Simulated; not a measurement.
## 2H-TiI2 bilayer (2H stacking) in a perpendicular field

Aim: how the 2H-TiI2 bilayer (2H stacking) screens a field along its normal, and what the field does to its bands. A positive field points along +c.

Main program and level: unnamed code; plane-wave DFT, PBE-D3(BJ), built-in PAW, in the first sound run; inputs show where later runs differ.

## (1) Set-up

The cell holds 6 atoms: 4 I and 2 Ti. Its edges and angles: a = 3.865 Å, b = 3.865 Å, c = 52.795 Å, α = 90.0°, β = 90.0°, γ = 120.0°. Regions: layer 1: 2H-TiI2, 3 atoms (2 I and 1 Ti); layer 2: 2H-TiI2, 3 atoms (2 I and 1 Ti). Vacuum lies along c.

## (2) Relaxation

The starting cell is a guess, so the in-plane lattice and the atoms are relaxed first, with the slab cut off from its images along the normal.

input.yaml

```yaml
crystal:
  lattice:
    - [3.86496, 0.0, 0.0]
    - [-1.93248, 3.3471535446, 0.0]
    - [0.0, 0.0, 52.7953614612]
  atoms:
    - { symbol: I, position: [0.3333333333, 0.6666666667, 0.3968151637] }
    - { symbol: Ti, position: [0.0, 0.0, 0.432781209] }
    - { symbol: I, position: [0.3333333333, 0.6666666667, 0.4687472544] }
    - { symbol: I, position: [0.0, 0.0, 0.5312527456] }
    - { symbol: Ti, position: [0.3333333333, 0.6666666667, 0.567218791] }
    - { symbol: I, position: [0.0, 0.0, 0.6031848363] }
  periodic: [true, true, false]
kpoints:
  mp_grid: { grid: [12, 12, 1] }
hamiltonian:
  xc: pbe
  dispersion: d3bj
scf:
  occupations: { method: fermi_dirac, width: 0.05 }
  convergence: { dr2_threshold: 1.0e-09 }
relax:
  f_tol: 0.004
  max_steps: 90
  cell: {}
output:
  write_potential: true
  write_density: true
  volumetric_format: npy
```

Command:

```console
$ dft run input.yaml --threads 4 --pin off --max-ram 6144MiB --backend cpu --events-out ev --progress --plain --runs-dir out
```

Numbers of over 12 decimals in the logs are rounded to 6 here.

The log of the run:

```text
Warning: relax.cell: scf.convergence.dr2_threshold = 1e-9 eV is looser than the 1.37420484049e-10 eV advised for a relaxation that steers and ends on the stress (1e-10 eV for each atom of the cell: 6, times the square of relax.cell.stress_2d_tol = 0.05 N/m over 20.9 Å (the atoms' height at the walk's start and 5 Å past either face), 2.393e-2 GPa, over a crystal's default 0.05). What an SCF threshold leaves in a stress goes as its square root, and in the free energy as the threshold itself, and one threshold admits the most on a small cell: [figures from the program's tests cut] Set scf.convergence.dr2_threshold to 1.37420484049e-10 eV or tighter. [rest of the remark cut]
Engine: dft, x86_64-unknown-linux-gnu
Pseudopotentials: kind: paw
Pseudopotential: I, paw, valence charge 17, recommended cutoff 420 eV (normal), I.paw
Pseudopotential: Ti, paw, valence charge 12, recommended cutoff 420 eV (normal), Ti.paw
Functional definition: PBE
  parameter kappa = 0.804
  parameter beta = 0.066725
  exchange = pbe_x(kappa = kappa, mu = beta*pi^2/3)
  correlation = pbe_c(beta = beta)
Crystal: 6 atoms, lattice volume = 682.993 Å³
Basis set: ecut = 420 eV, 13449 PW (Γ), exchange–correlation on 54×54×720 points (8 copies of the dense FFT grid, shifted against one another)
Bands: 56, of which v1, the nominal top of the filled ones, is band 46 counted from 1 (45 counted from 0)
Symmetry: 12 space group operations
Space group: P-3m1 (ITA 164), of the structure as read, at distance tolerance 8.8e-5 Å
k-points: 19 of 144
Non-local potential: I, projectors of the file, l = 0: 2, l = 1: 2, l = 2: 2, l = 3: 2
Non-local potential: Ti, projectors of the file, l = 0: 3, l = 1: 2, l = 2: 3, l = 3: 1
PAW form: soft (Blöchl's): semilocal exchange-correlation on the pseudo side does not see the compensation charge
PAW one-centre angular grid: I, 590 points (default); XC on 64 Gauss nodes
PAW one-centre angular grid: Ti, 590 points (default); XC on 64 Gauss nodes
Initial density: superposition of atomic densities (neutral atoms: chi_scale 0, normalization atom), corrected by the library's trained network
Initial wavefunctions: pseudopotential atomic-orbital guess
Functional: x = pbe(κ = 0.804, μ = 0.219515), c = pbe(β = 0.066725)
SCF iter   1: F=—  HF=-35056.715875 eV  |F-HF|=—  |Δ(HF+E_count)|=         —  Δρ=2.23e-3  dr2=4.17e-2  ethr=1.77e-3  ⟨swp⟩=16.1  Hψ=6243  notcnv=0
preconditioner: auto → LDOS  [insulator: Δε(μ)=0.454 eV  Ē_g=7.225 eV  σ=0.050 eV  W_gap=0.97  n_scr=86 (ndim 8)  ℏωp=8.5 eV  f_vac=0.721  D(μ)=0.06/eV (n_scr^D=2)  ε∞_Penn≈2.4  β→1.0]
SCF iter   2: F=—  HF=-35056.732926 eV  |F-HF|=—  |Δ(HF+E_count)|=   1.71e-2  Δρ=1.95e-3  dr2=9.03e-2  ethr=4.54e-5  ⟨swp⟩=4.7  Hψ=3109  notcnv=0
SCF iter   3: F=—  HF=-35056.715327 eV  |F-HF|=—  |Δ(HF+E_count)|=   1.76e-2  Δρ=5.56e-4  dr2=7.30e-3  ethr=4.54e-5  ⟨swp⟩=3.8  Hψ=2550  notcnv=0
SCF iter   4: F=—  HF=-35056.714188 eV  |F-HF|=—  |Δ(HF+E_count)|=   1.14e-3  Δρ=2.11e-4  dr2=2.92e-4  ethr=7.93e-6  ⟨swp⟩=3.2  Hψ=1919  notcnv=0
SCF iter   5: F=—  HF=-35056.714103 eV  |F-HF|=—  |Δ(HF+E_count)|=   8.47e-5  Δρ=2.97e-5  dr2=7.42e-6  ethr=3.17e-7  ⟨swp⟩=3.1  Hψ=1629  notcnv=0
SCF iter   6: F=—  HF=-35056.714147 eV  |F-HF|=—  |Δ(HF+E_count)|=   4.44e-5  Δρ=1.32e-5  dr2=5.27e-6  ethr=8.07e-9  ⟨swp⟩=3.4  Hψ=2357  notcnv=0
SCF iter   7: F=—  HF=-35056.714147 eV  |F-HF|=—  |Δ(HF+E_count)|=   1.46e-7  Δρ=3.58e-6  dr2=7.43e-8  ethr=5.73e-9  ⟨swp⟩=3.3  Hψ=1780  notcnv=0
SCF iter   8: F=—  HF=-35056.714147 eV  |F-HF|=—  |Δ(HF+E_count)|=   2.82e-7  Δρ=1.33e-6  dr2=1.18e-8  ethr=8.07e-11  ⟨swp⟩=3.9  Hψ=2631  notcnv=0
SCF iter   9: F=—  HF=-35056.714148 eV  |F-HF|=—  |Δ(HF+E_count)|=   2.88e-8  Δρ=3.81e-7  dr2=1.11e-9  ethr=1.28e-11  ⟨swp⟩=3.7  Hψ=2336  notcnv=0
SCF iter  10: F=-35056.714148 eV  HF=-35056.714148 eV  |F-HF|=2.26e-10  |Δ(HF+E_count)|=   1.91e-9  Δρ=6.13e-8  dr2=2.48e-11  ethr=1.09e-12  ⟨swp⟩=11.5  Hψ=6654  notcnv=0
SCF 1 converged in 10 iterations: F = -35056.714148 eV  dr2 = 2.48e-11
  greatest PAW one-centre occupation: 0.999 electrons in one spin orbital (limit 2), on the I atom at site 3 (counted from 0), in its partial waves of l = 2
relax step   1: F+E_penalty+E_count = -35056.71414752 eV  Δ(F+E_penalty+E_count) = +0.000e0 eV  max|allowed force component| = 9.427e-1 eV/Å  Δτ_max = 0.0000 Å  P = -7.512 N/m  Ω = 682.993 Å³  fix = [c, alpha, beta]  reactions: c -0.000 N/m  (10 SCF iters, accepted)
Crystal: 6 atoms, lattice volume = 657.268 Å³
Basis set: ecut = 420 eV, 12885 PW (Γ), exchange–correlation on 54×54×720 points (8 copies of the dense FFT grid, shifted against one another)
Initial density: handed on by an earlier stage of this run
Initial wavefunctions: those handed on with the density
iter 1 solved again at ethr=1.05e-3 eV; its pass at ethr=3.10e-3 eV (dr2=9.65e-1 eV) is discarded
SCF iter   1: F=—  HF=-35057.166307 eV  |F-HF|=—  |Δ(HF+E_count)|=         —  Δρ=7.80e-3  dr2=9.74e-1  ethr=1.05e-3  ⟨swp⟩=2.0  Hψ=7552  notcnv=0
preconditioner: auto → Resta (q_TF=auto, 1.966 Å⁻¹)  ε∞=2.3  [insulator: Δε(μ)=0.490 eV  Ē_g=7.550 eV  σ=0.050 eV  W_gap=0.99  n_scr=74 (ndim 8)  ℏωp=8.7 eV  f_vac=0.726  D(μ)=0.02/eV (n_scr^D=0)  ε∞_Penn≈2.3  vacuum switching on, ρ_ref=4.1e-3 e/Å³]
SCF iter   2: F=—  HF=-35057.190385 eV  |F-HF|=—  |Δ(HF+E_count)|=   2.41e-2  Δρ=8.70e-3  dr2=9.73e-1  ethr=1.05e-3  ⟨swp⟩=4.7  Hψ=2211  notcnv=0
SCF iter   3: F=—  HF=-35057.035144 eV  |F-HF|=—  |Δ(HF+E_count)|=   1.55e-1  Δρ=1.95e-3  dr2=1.43e-2  ethr=1.05e-3  ⟨swp⟩=4.1  Hψ=2033  notcnv=0  defer=1
SCF iter   4: F=—  HF=-35057.032067 eV  |F-HF|=—  |Δ(HF+E_count)|=   3.08e-3  Δρ=6.68e-4  dr2=5.85e-3  ethr=1.55e-5  ⟨swp⟩=3.3  Hψ=2498  notcnv=0  defer=1
SCF iter   5: F=—  HF=-35057.031381 eV  |F-HF|=—  |Δ(HF+E_count)|=   6.86e-4  Δρ=1.14e-4  dr2=4.99e-4  ethr=6.36e-6  ⟨swp⟩=3.4  Hψ=1852  notcnv=0  defer=1
SCF iter   6: F=—  HF=-35057.031331 eV  |F-HF|=—  |Δ(HF+E_count)|=   5.02e-5  Δρ=6.36e-5  dr2=7.22e-5  ethr=5.42e-7  ⟨swp⟩=3.2  Hψ=1642  notcnv=0  defer=1
SCF iter   7: F=—  HF=-35057.031324 eV  |F-HF|=—  |Δ(HF+E_count)|=   6.88e-6  Δρ=2.02e-5  dr2=3.05e-6  ethr=7.84e-8  ⟨swp⟩=2.9  Hψ=1338  notcnv=0  defer=1
SCF iter   8: F=—  HF=-35057.031371 eV  |F-HF|=—  |Δ(HF+E_count)|=   4.71e-5  Δρ=3.98e-6  dr2=1.54e-7  ethr=3.32e-9  ⟨swp⟩=3.7  Hψ=2333  notcnv=0  defer=1
SCF iter   9: F=—  HF=-35057.031371 eV  |F-HF|=—  |Δ(HF+E_count)|=   1.40e-7  Δρ=1.28e-6  dr2=1.24e-8  ethr=1.68e-10  ⟨swp⟩=3.1  Hψ=1930  notcnv=0  defer=1
[...]
SCF iter   9: F=—  HF=-35057.176225 eV  |F-HF|=—  |Δ(HF+E_count)|=   1.90e-7  Δρ=1.24e-6  dr2=8.71e-9  ethr=1.03e-10  ⟨swp⟩=3.1  Hψ=1904  notcnv=0
SCF iter  10: F=—  HF=-35057.176225 eV  |F-HF|=—  |Δ(HF+E_count)|=   1.27e-8  Δρ=4.26e-7  dr2=1.24e-9  ethr=9.46e-12  ⟨swp⟩=3.3  Hψ=2417  notcnv=0
SCF iter  11: F=-35057.176225 eV  HF=-35057.176225 eV  |F-HF|=1.16e-10  |Δ(HF+E_count)|=  7.93e-10  Δρ=1.03e-7  dr2=5.92e-11  ethr=1.09e-12  ⟨swp⟩=11.9  Hψ=7219  notcnv=0
SCF 3 converged in 11 iterations: F = -35057.176225 eV  dr2 = 5.92e-11
relax step   3: F+E_penalty+E_count = -35057.17622546 eV  Δ(F+E_penalty+E_count) = -1.449e-1 eV  max|allowed force component| = 8.875e-2 eV/Å  Δτ_max = 0.1937 Å  P = -0.334 N/m  Ω = 626.999 Å³  energy of the carried Pulay correction = +1.623e-3 eV  fix = [c, alpha, beta]  reactions: c -0.000 N/m  (11 SCF iters, accepted)
[...]
relax step   4: F+E_penalty+E_count = -35057.17550027 eV  Δ(F+E_penalty+E_count) = +7.252e-4 eV  max|allowed force component| = 6.058e-2 eV/Å  Δτ_max = 0.1569 Å  P = -0.099 N/m  Ω = 624.303 Å³  energy of the carried Pulay correction = +1.705e-3 eV  fix = [c, alpha, beta]  (10 SCF iters, rejected (line search))
[...]
relax step   5: F+E_penalty+E_count = -35057.18121690 eV  Δ(F+E_penalty+E_count) = -4.991e-3 eV  max|allowed force component| = 5.860e-3 eV/Å  Δτ_max = 0.0549 Å  P = -0.100 N/m  Ω = 625.451 Å³  energy of the carried Pulay correction = +1.670e-3 eV  fix = [c, alpha, beta]  reactions: c -0.000 N/m  (10 SCF iters, accepted)
[...]
relax step   6: F+E_penalty+E_count = -35057.18138714 eV  Δ(F+E_penalty+E_count) = -1.702e-4 eV  max|allowed force component| = 3.496e-3 eV/Å  Δτ_max = 0.0116 Å  P = -0.001 N/m  Ω = 624.602 Å³  energy of the carried Pulay correction = +1.696e-3 eV  fix = [c, alpha, beta]  reactions: c -0.000 N/m  (9 SCF iters, accepted)
Basis set: ecut = 420 eV, 12249 PW (Γ), exchange–correlation on 50×50×720 points (8 copies of the dense FFT grid, shifted against one another)
Initial wavefunctions: pseudopotential atomic-orbital guess (no wavefunctions were taken with the density)
iter 1 solved again at ethr=1.42e-6 eV; its pass at ethr=3.10e-3 eV (dr2=1.30e-3 eV) is discarded
SCF iter   1: F=—  HF=-35057.179282 eV  |F-HF|=—  |Δ(HF+E_count)|=         —  Δρ=4.28e-5  dr2=1.74e-6  ethr=1.42e-6  ⟨swp⟩=5.2  Hψ=10088  notcnv=0
eigensolver tolerance schedule: the retry pair's looser diagonalisation over-reported the residual by 747.40 of it (diagonalisation noise at 0.52 of the residual, at the tolerance the schedule requests for it); recorded, not acted on — ethr = c·dr2/N_el stays at c = 1.0e-1
preconditioner: auto → Resta (q_TF=auto, 1.983 Å⁻¹)  ε∞=2.3  [insulator: Δε(μ)=0.536 eV  Ē_g=7.771 eV  σ=0.050 eV  W_gap=0.99  n_scr=62 (ndim 8)  ℏωp=8.9 eV  f_vac=0.724  D(μ)=0.02/eV (n_scr^D=0)  ε∞_Penn≈2.3  vacuum switching on, ρ_ref=4.4e-3 e/Å³]
SCF iter   2: F=—  HF=-35057.179345 eV  |F-HF|=—  |Δ(HF+E_count)|=   6.29e-5  Δρ=2.22e-5  dr2=1.20e-6  ethr=1.89e-9  ⟨swp⟩=4.7  Hψ=2906  notcnv=0
SCF iter   3: F=—  HF=-35057.179346 eV  |F-HF|=—  |Δ(HF+E_count)|=   7.61e-7  Δρ=1.44e-5  dr2=2.12e-6  ethr=1.30e-9  ⟨swp⟩=3.3  Hψ=1856  notcnv=0
SCF iter   4: F=—  HF=-35057.179345 eV  |F-HF|=—  |Δ(HF+E_count)|=   1.84e-7  Δρ=3.43e-6  dr2=1.41e-8  ethr=1.30e-9  ⟨swp⟩=2.5  Hψ=1341  notcnv=0
SCF iter   5: F=—  HF=-35057.179345 eV  |F-HF|=—  |Δ(HF+E_count)|=   3.33e-8  Δρ=1.09e-6  dr2=4.85e-9  ethr=1.54e-11  ⟨swp⟩=3.8  Hψ=2403  notcnv=0
SCF iter   6: F=-35057.179345 eV  HF=-35057.179345 eV  |F-HF|=4.95e-10  |Δ(HF+E_count)|=  4.07e-10  Δρ=3.27e-7  dr2=4.32e-10  ethr=1.09e-12  ⟨swp⟩=15.2  Hψ=8315  notcnv=0
SCF 7 converged in 6 iterations: F = -35057.179345 eV  dr2 = 4.32e-10
relax step   7: F+E_penalty+E_count = -35057.17934546 eV  Δ(F+E_penalty+E_count) = +2.042e-3 eV  max|allowed force component| = 3.460e-3 eV/Å  Δτ_max = 0.0000 Å  P = +0.006 N/m  Ω = 624.602 Å³  fix = [c, alpha, beta]  reactions: c +0.000 N/m  stress off target by 5.72e-3 N/m on what of the cell is left free  SCF on the basis re-selected at this cell (its energy is not comparable with the rows above)  (6 SCF iters)
basis re-selected at this cell: Δ(F+E_penalty+E_count) = +2.042e-3 eV, ΔP = +0.006 N/m vs the last step (what re-selecting the basis moved, of the pressure what is left beyond the Pulay correction that the steps carried, after the strain that the cell walked since its last selection, with what the two solves' SCF thresholds leave and, on support functions, any second-order correction that the steps lacked; it is no measure of the basis error at this ecutwfc). The dense FFT grid was sized anew with the basis: this SCF ran on 25×25×360 points, the steps before it on 27×27×360, so part of this shift can come from that change (see relax.cell in the input reference). [rest of the remark cut]
SCF converged after 6 iterations
Free energy (F): -35057.179345 eV
Harris-Foulkes:  -35057.179345 eV  (|F-HF|=4.95e-10)
Internal energy: -35057.179031 eV  (E = F + TS)
E sigma→0 (E₀):  -35057.179188 eV
Entropy (-TS):   -0.000315 eV (-0.052 meV/atom)
Fermi energy:    -3.344354 eV
--- Per-component energies (eV) ---
  E_band       = -3040.561352
  E_kinetic    = 1304.221061
  E_local      = -574215.189076  (includes V_loc(G=0)·N_el)
  E_nonlocal   = -342.573051
  E_hartree    = 286492.135337
  E_xc         = -708.616521
  E_vxc        = -760.522500  (∫ρ·V_xc dr)
  E_paw        = -21362.335833  (= ΣΔE_a)
  E_vpaw       = -2010.764597  (= ΣTr[D̂ρ^β])
  E_aug_tail   = 0.000204  (compensation charges beyond the density's cutoff)
  E_ewald      = 273777.462351
  E_disp       = -2.283503  (pairwise vdW)
  E_smearing   = -0.000315  (= −TS)
  E_closure    = 0.000000  (closes the sum)
  Σ components = -35057.179345   (vs F -35057.179345, Δ=0.00e0)
--- Forces (eV/Å), atoms counted from 1 ---
  atom   1  I      0.00000000    -0.00000000    -0.00030104
  atom   2  Ti    -0.00000000     0.00000000     0.00345983
  atom   3  I     -0.00000000    -0.00000000    -0.00327023
  atom   4  I     -0.00000000     0.00000000     0.00327023
  atom   5  Ti     0.00000000    -0.00000000    -0.00345983
  atom   6  I      0.00000000     0.00000000     0.00030104
  max |Σ_I F_I| component: 2.31e-18 eV/Å
--- 2D stress c σ (N/m, compression-positive) ---
        0.005717       0.000000       0.000000
        0.000000       0.005717       0.000000
        0.000000       0.000000       0.000000
  P = ½ c Tr σ = 0.0057 N/m
--- Band table (eV; the first three rows and the last of 19) ---
  k-point 0: bands = [... 42 lower, -5.6943, -5.6943, -3.9857, -3.7687, -2.6013, -2.6013, -2.5874, -2.5874, ... 6 higher]
  k-point 1: bands = [... 42 lower, -5.8730, -5.8158, -3.9778, -3.8107, -2.6537, -2.6512, -2.6482, -2.5976, ... 6 higher]
  k-point 2: bands = [... 42 lower, -6.1690, -6.1090, -4.0119, -3.9616, -2.8633, -2.7423, -2.6749, -2.6682, ... 6 higher]
  k-point 18: bands = [... 42 lower, -6.8727, -6.8727, -3.6513, -3.5774, -2.8400, -2.8400, -2.5844, -2.2854, ... 6 higher]
  the weakly bound empty levels are not read free of the cell's end (no_gap_told)
--- Relaxed structure (6 steps of the walk, 5 accepted, 1 SCFs on fresh bases) ---
  F+E_penalty+E_count = -35057.17934546 eV   max|allowed force component| = 3.460e-3 eV/Å   (the final SCF, on the basis selected at the relaxed cell)
  cell:  # Å, volume = 624.6020 Å³
    - [3.696056, 0.0, 0]
    - [-1.848028, 3.200878, 0]
    - [0, 0, 52.7953614612]
  atoms:
    - { symbol: I, position: [0.333333, 0.666667, 0.399007] }
    - { symbol: Ti, position: [1.0145138989985883e-17, -5.0885221963063406e-17, 0.433291] }
    - { symbol: I, position: [0.333333, 0.666667, 0.467508] }
    - { symbol: I, position: [1.1421813784171432e-17, -5.0885221963063406e-17, 0.532492] }
    - { symbol: Ti, position: [0.333333, 0.666667, 0.566709] }
    - { symbol: I, position: [5.4131091698038825e-18, -5.0885221963063406e-17, 0.600993] }
```

Wall time 69 s (4 threads of Intel Xeon Platinum 8488C (Sapphire Rapids), shared host); peak memory 1.6 GiB; 4.5 min of CPU time.

The steps of the relaxation:

```csv
step,energy less that of the first step (eV),largest force component (eV/Å),volume (Å³)
1,0.0000,0.9427,682.99
2,-0.3172,0.6463,657.27
3,-0.4621,0.0887,627.00
4,-0.4614,0.0606,624.30
5,-0.4671,0.0059,625.45
6,-0.4672,0.0035,624.60
7*,-0.4652,0.0035,624.60
```

Relaxation steps marked * repeat the geometry before them on a plane-wave basis chosen anew for their cell, so energy and pressure can jump there. Relaxation step 4 was tried and not accepted.

The run keeps the 12 symmetry operations that it works with, so distortions that break them were not tested.

```csv
cell as run,before,after,change
a (Å),3.865,3.696,-4.4 %
b (Å),3.865,3.696,-4.4 %
```

The atoms that moved most (Å, along periodic axes as changes of fractional coordinates times the final cell, across vacuum about the mean position):

```csv
atom,dx,dy,dz,length
I6,0.000,0.000,-0.116,0.116
I1,0.000,0.000,0.116,0.116
I4,0.000,0.000,0.065,0.065
I3,0.000,0.000,-0.065,0.065
Ti2,0.000,0.000,0.027,0.027
Ti5,0.000,0.000,-0.027,0.027
```

The relaxed structure:

```xyz
6
Lattice="3.6961 0.0000 0.0000 -1.8480 3.2009 0.0000 0.0000 0.0000 52.7954" Properties=species:S:1:pos:R:3
I     0.0000    2.1339   21.0657
Ti    0.0000    0.0000   22.8758
I     0.0000    2.1339   24.6823
I     0.0000    0.0000   28.1131
Ti    0.0000    2.1339   29.9196
I     0.0000    0.0000   31.7296
```

This step gave:

```yaml
energy_at_zero_smearing: -35057.1792 eV
```

The lattice constant a goes from 3.865 to 3.696 Å.

[end of part 1 of 3]

[Logs are printed without paths, hosts, clocks, repeated set-up lines and the standing remarks that a program may print on its own settings, such as how far it seeks lower states.]

[Hosts, paths, dates, database ids (printed as entryN), source tags and the programs' standing remarks are cut or masked in the printed files.]

[Maps of the electrostatic potential energy from the program leave out the sawtooth potential of an applied field or a dipole correction, so their vacuum need not be flat; planar profiles and work functions include it.]
